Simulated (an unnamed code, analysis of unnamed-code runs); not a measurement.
# Migration in MgH2 (P4_2/mnm): V_H hop (2.5 Å), charge +1

Aim: the barrier of one jump in MgH2 (P4_2/mnm) at charge +1: V_H hop (2.5 Å). The model is a cell of 96 host atoms with 1 H taken out; H is the atom that moves.

Method: plane-wave PAW DFT, PBEsol; nudged elastic band between two relaxed defect structures at fixed charge in a uniform background, in the unnamed code.

### Step 1. Starting point

The cell holds 95 atoms: 32 Mg and 63 H. Its edges and angles: a = 10.787 Å, b = 10.787 Å, c = 12.663 Å, α = 54.1°, β = 54.1°, γ = 71.9°. It derives from MgH2 (space group P4_2/mnm). Nearest the centre at fractional (0.500, 0.500, 0.750): H89 at 1.24 Å, Mg14 at 1.50 Å, Mg85 at 1.50 Å, H72 at 2.44 Å, H44 at 2.44 Å, H71 at 2.44 Å, H43 at 2.44 Å, Mg87 at 3.17 Å. The cell carries charge +1.

The cell's shortest repeat is 10.8 Å.

### Step 2. Relaxation of the start point, charge +1

A barrier is counted from a minimum, so both ends are relaxed first. Small random displacements break the symmetry of the ideal sites, so that the defect can distort if it gains by it. The charge of +1 is set by the electron count, and a uniform background keeps the cell neutral.

qp1_c96k1s.start/input.yaml

```yaml
crystal:
  lattice:
    - [0.0, 8.95437022, 6.01548098]
    - [8.95437022, 0.0, 6.01548098]
    - [8.95437022, 8.95437022, 0.0]
  atoms:
    - { symbol: Mg, position: [0.125, 0.125, 0.125] }
    - { symbol: Mg, position: [0.375, 0.375, 0.375] }
[... 1 atom line left out ...]
    - { symbol: Mg, position: [0.25, 0.25, 0.25] }
[... 1 atom line left out ...]
    - { symbol: H, position: [0.25, 0.25, 0.09777186] }
[... 1 atom line left out ...]
    - { symbol: H, position: [0.47277186, 0.27722814, 0.125] }
[... 3 atom lines left out ...]
    - { symbol: H, position: [0.27722814, 0.47277186, 0.125] }
[... 1 atom line left out ...]
    - { symbol: Mg, position: [0.375, 0.375, 0.875] }
[... 1 atom line left out ...]
    - { symbol: Mg, position: [0.25, 0.25, 0.75] }
[... 3 atom lines left out ...]
    - { symbol: H, position: [0.47277186, 0.27722814, 0.625] }
[... 1 atom line left out ...]
    - { symbol: H, position: [0.25, 0.25, 0.90222814] }
[... 1 atom line left out ...]
    - { symbol: H, position: [0.27722814, 0.47277186, 0.625] }
[... 1 atom line left out ...]
    - { symbol: Mg, position: [0.375, 0.875, 0.375] }
    - { symbol: Mg, position: [0.0, 0.5, 0.0] }
[... 9 atom lines left out ...]
    - { symbol: Mg, position: [0.125, 0.625, 0.625] }
[... 1 atom line left out ...]
    - { symbol: Mg, position: [0.0, 0.5, 0.5] }
    - { symbol: Mg, position: [0.25, 0.75, 0.75] }
[... 1 atom line left out ...]
    - { symbol: H, position: [0.25, 0.75, 0.59777186] }
    - { symbol: H, position: [0.22277186, 0.52722814, 0.875] }
    - { symbol: H, position: [0.47277186, 0.77722814, 0.625] }
[... 1 atom line left out ...]
    - { symbol: H, position: [0.25, 0.75, 0.90222814] }
    - { symbol: H, position: [0.02722814, 0.72277186, 0.875] }
    - { symbol: H, position: [0.27722814, 0.97277186, 0.625] }
[... 1 atom line left out ...]
    - { symbol: Mg, position: [0.875, 0.375, 0.375] }
    - { symbol: Mg, position: [0.5, 0.0, 0.0] }
[... 9 atom lines left out ...]
    - { symbol: Mg, position: [0.625, 0.125, 0.625] }
[... 1 atom line left out ...]
    - { symbol: Mg, position: [0.5, 0.0, 0.5] }
    - { symbol: Mg, position: [0.75, 0.25, 0.75] }
[... 1 atom line left out ...]
    - { symbol: H, position: [0.75, 0.25, 0.59777186] }
    - { symbol: H, position: [0.72277186, 0.02722814, 0.875] }
    - { symbol: H, position: [0.97277186, 0.27722814, 0.625] }
[... 1 atom line left out ...]
    - { symbol: H, position: [0.75, 0.25, 0.90222814] }
    - { symbol: H, position: [0.52722814, 0.22277186, 0.875] }
    - { symbol: H, position: [0.77722814, 0.47277186, 0.625] }
[... 1 atom line left out ...]
    - { symbol: Mg, position: [0.875, 0.875, 0.375] }
    - { symbol: Mg, position: [0.5, 0.5, 0.0] }
    - { symbol: Mg, position: [0.75, 0.75, 0.25] }
[... 2 atom lines left out ...]
    - { symbol: H, position: [0.72277186, 0.52722814, 0.375] }
[... 2 atom lines left out ...]
    - { symbol: H, position: [0.75, 0.75, 0.40222814] }
    - { symbol: H, position: [0.52722814, 0.72277186, 0.375] }
[... 1 atom line left out ...]
    - { symbol: Mg, position: [0.625, 0.625, 0.625] }
[... 1 atom line left out ...]
    - { symbol: Mg, position: [0.5, 0.5, 0.5] }
    - { symbol: Mg, position: [0.75, 0.75, 0.75] }
    - { symbol: H, position: [0.5, 0.5, 0.84777186] }
    - { symbol: H, position: [0.75, 0.75, 0.59777186] }
    - { symbol: H, position: [0.72277186, 0.52722814, 0.875] }
[... 2 atom lines left out ...]
    - { symbol: H, position: [0.52722814, 0.72277186, 0.875] }
    - { symbol: H, position: [0.77722814, 0.97277186, 0.625] }
total_charge: 1
basis:
  ecutwfc: 420
  xc_grid: 2
hamiltonian:
  xc: pbesol
kpoints:
  mp_grid: { grid: [1, 1, 1], shift: [0.25, 0.25, 0.25] }
scf:
  occupations: { method: fixed }
  max_iter: 120
output:
  forces: true
relax:
  f_tol: 0.02
  max_steps: 70
  random_displacement: { amplitude: 0.03, seed: 6104 }
```

The run is started by

```
dft run input.yaml --threads 32 --pin off --max-ram 84787MiB --backend cuda --events-out ev --progress --plain --runs-dir out --max-vram 78GiB
```

Numbers of over 12 decimals in the logs are rounded to 6 here.

Output:

```text
[...]
Engine: dft, aarch64-unknown-linux-gnu
[...]
Pseudopotential: Mg, paw, valence charge 10, recommended cutoff 420 eV (normal), Mg.paw
Pseudopotential: H, paw, valence charge 1, recommended cutoff 420 eV (normal), H.paw
Functional definition: PBEsol
[...]
Crystal: 95 atoms, lattice volume = 964.652 Å³
Basis set: ecut = 420 eV, 18765 PW (Γ), exchange–correlation on 150×150×180 points (8 copies of the dense FFT grid, shifted against one another)
Bands: 286, of which v1, the nominal top of the filled ones, is band 191 counted from 1 (190 counted from 0)
[...]
k-points: 1
[...]
Functional: x = pbesol(κ = 0.804, μ = 0.123457), c = pbesol(β = 0.046)
[...]
SCF 1 converged in 6 iterations: F = -62191.252215 eV  dr2 = 6.19e-7
[...]
relax step   1: F+E_penalty+E_count = -62191.25221499 eV  Δ(F+E_penalty+E_count) = +0.000e0 eV  max|allowed force component| = 1.346e0 eV/Å  Δτ_max = 0.0000 Å  (6 SCF iters, dr2 threshold 1.00e-5 eV,  [...]
[...]
SCF iter   1: F=—  HF=-62192.131094 eV  |F-HF|=—  |Δ(HF+E_count)|=         —  Δρ=4.28e-3  dr2=1.74e-1  ethr=4.08e-5  ⟨swp⟩=2.0  Hψ=745  notcnv=0  defer=54
automatic band count: iteration 1 solves 247 bands in place of 286: the levels show a gap, and the empty bands left out lie too high to hold charge; the band table lists the bands solved (type scf.n_e [...]
[...]
SCF iter   2: F=—  HF=-62192.114892 eV  |F-HF|=—  |Δ(HF+E_count)|=   1.62e-2  Δρ=2.23e-3  dr2=4.62e-2  ethr=4.08e-5  ⟨swp⟩=3.0  Hψ=245  notcnv=0  defer=54
[...]
SCF 4 converged in 5 iterations: F = -62192.301775 eV  dr2 = 5.39e-8
relax step   4: F+E_penalty+E_count = -62192.30177483 eV  Δ(F+E_penalty+E_count) = -7.195e-3 eV  max|allowed force component| = 7.310e-3 eV/Å  Δτ_max = 0.0226 Å  (5 SCF iters, accepted)
SCF converged after 5 iterations
[...]
```

It took 1.9 s on 1 × NVIDIA GB200 with 32 threads of Arm Neoverse V2, shared host; peak memory 1.2 GiB; 8.9 s of CPU time.

Relaxation path:

```tsv
step	energy less that of the first step (eV)	largest force component (eV/Å)
1	0.0000	1.3462
2	-0.8631	0.2436
3	-1.0424	0.0495
4	-1.0496	0.0073
```

The atoms that moved most (Å, from the sites as typed, ahead of the random displacement, the mean shift of all atoms taken out):

```tsv
atom	dx	dy	dz	length
Mg85	0.161	0.161	0.162	0.280
Mg14	0.161	0.161	-0.162	0.280
Mg87	-0.191	-0.190	0.002	0.270
H90	0.052	0.052	0.138	0.157
H6	0.053	0.054	-0.136	0.155
H77	-0.100	-0.100	0.003	0.141
H20	0.094	0.069	0.069	0.135
H24	0.067	0.092	0.069	0.133
```

Neighbours of H89 at the end:

```tsv
atom	distance (Å)
Mg85	1.903
Mg14	1.904
Mg75	2.013
H43	2.683
H71	2.683
H44	2.683
H72	2.684
H94	2.748
H91	2.749
H12	2.752
H8	2.752
```

Numbers from this step:

* free energy: -62192.3018 eV
* r.m.s. move of the farther half of the atoms: 0.03731 Å
* largest move from the ideal geometry of this structure, a common shift of the far atoms taken out: 0.2804 Å

The relaxation gained 1.050 eV and ended with a largest force component of 0.0073 eV/Å.

### Step 3. Relaxation of the end point, charge +1

The end point is relaxed in the same cell and settings, so that the two energies compare. Atoms more than 3.2 Å from the middle of the hop start where the first relaxation left them, the nearer ones on or close to their ideal places, with small random displacements.

qp1_c96k1s.end/input.yaml

```yaml
crystal:
  lattice:
    - [0.0, 8.95437022, 6.01548098]
    - [8.95437022, 0.0, 6.01548098]
    - [8.95437022, 8.95437022, 0.0]
  atoms:
    - { symbol: Mg, position: [0.12101328, 0.12098411, 0.12882215] }
    - { symbol: Mg, position: [0.37342421, 0.37340173, 0.37165485] }
[... 11 atom lines left out ...]
    - { symbol: Mg, position: [0.375, 0.375, 0.875] }
[... 25 atom lines left out ...]
    - { symbol: Mg, position: [0.25, 0.75, 0.75] }
[... 2 atom lines left out ...]
    - { symbol: H, position: [0.22277186, 0.52722814, 0.875] }
    - { symbol: H, position: [0.47277186, 0.77722814, 0.625] }
[... 19 atom lines left out ...]
    - { symbol: Mg, position: [0.75, 0.25, 0.75] }
[... 6 atom lines left out ...]
    - { symbol: H, position: [0.52722814, 0.22277186, 0.875] }
    - { symbol: H, position: [0.77722814, 0.47277186, 0.625] }
[... 2 atom lines left out ...]
    - { symbol: Mg, position: [0.5, 0.5, 0.0] }
[... 6 atom lines left out ...]
    - { symbol: H, position: [0.75000796, 0.74977671, 0.40710786] }
[... 2 atom lines left out ...]
    - { symbol: Mg, position: [0.625, 0.625, 0.625] }
[... 1 atom line left out ...]
    - { symbol: Mg, position: [0.5, 0.5, 0.5] }
[... 1 atom line left out ...]
    - { symbol: H, position: [0.5, 0.5, 0.652214] }
[... 5 atom lines left out ...]
    - { symbol: H, position: [0.77792747, 0.97395532, 0.6259705] }
total_charge: 1
basis:
  ecutwfc: 420
  xc_grid: 2
hamiltonian:
  xc: pbesol
kpoints:
  mp_grid: { grid: [1, 1, 1], shift: [0.25, 0.25, 0.25] }
scf:
  occupations: { method: fixed }
  max_iter: 120
output:
  forces: true
relax:
  f_tol: 0.02
  max_steps: 70
  random_displacement: { amplitude: 0.01, seed: 6104 }
```

Output:

```text
[...]
Crystal: 95 atoms, lattice volume = 964.652 Å³
Basis set: ecut = 420 eV, 18765 PW (Γ), exchange–correlation on 150×150×180 points (8 copies of the dense FFT grid, shifted against one another)
Bands: 286, of which v1, the nominal top of the filled ones, is band 191 counted from 1 (190 counted from 0)
[...]
k-points: 1
[...]
SCF 1 converged in 6 iterations: F = -62191.318108 eV  dr2 = 7.01e-7
[...]
relax step   1: F+E_penalty+E_count = -62191.31810798 eV  Δ(F+E_penalty+E_count) = +0.000e0 eV  max|allowed force component| = 1.399e0 eV/Å  Δτ_max = 0.0000 Å  (6 SCF iters, dr2 threshold 1.00e-5 eV,  [...]
[...]
SCF 4 converged in 6 iterations: F = -62192.301777 eV  dr2 = 8.25e-9
relax step   4: F+E_penalty+E_count = -62192.30177743 eV  Δ(F+E_penalty+E_count) = -1.373e-2 eV  max|allowed force component| = 8.379e-3 eV/Å  Δτ_max = 0.0311 Å  (6 SCF iters, accepted)
SCF converged after 6 iterations
[...]
```

Run time: 2 s. Hardware: 1 × NVIDIA GB200 with 32 threads; peak memory 1.3 GiB.

The steps of the relaxation:

```tsv
step	energy less that of the first step (eV)	largest force component (eV/Å)
1	0.0000	1.3988
2	-0.7790	0.3020
3	-0.9699	0.0593
4	-0.9837	0.0084
```

The atoms that moved most (Å, from the sites as typed, ahead of the random displacement):

```tsv
atom	dx	dy	dz	length
Mg75	0.196	0.196	-0.002	0.277
Mg14	-0.159	-0.158	-0.162	0.276
Mg85	-0.158	-0.157	0.163	0.276
H6	-0.093	-0.093	0.137	0.190
H22	-0.092	-0.093	-0.137	0.190
H82	-0.090	-0.093	0.139	0.190
H90	-0.094	-0.094	-0.134	0.189
H81	0.131	0.130	-0.001	0.184
```

Neighbours of H89 at the end:

```tsv
atom	distance (Å)
Mg14	1.901
Mg85	1.902
Mg87	2.014
H44	2.682
H72	2.682
H43	2.682
H71	2.683
H20	2.746
H24	2.747
H79	2.749
H83	2.749
```

Numbers from this step:

```yaml
free_energy: -62192.3018 eV
r_m_s_move_of_the_farther_half_of_the_atoms: 0.03793 Å
largest_move_from_the_ideal_geometry_of_this_structure_a_common_shift_of_the_far_atoms_taken_out: 0.2807 Å
```

The relaxation gained 0.984 eV and ended with a largest force component of 0.0084 eV/Å. The end lies within 1 meV of the start.

(Part 1 of 2 ends here.)

[Logs are printed without paths, hosts, clocks, repeated set-up lines and the standing remarks that a program may print on its own settings, such as how far it seeks lower states.]

[Hosts, paths, dates, database ids (printed as entryN), source tags and the programs' standing remarks are cut or masked in the printed files.]
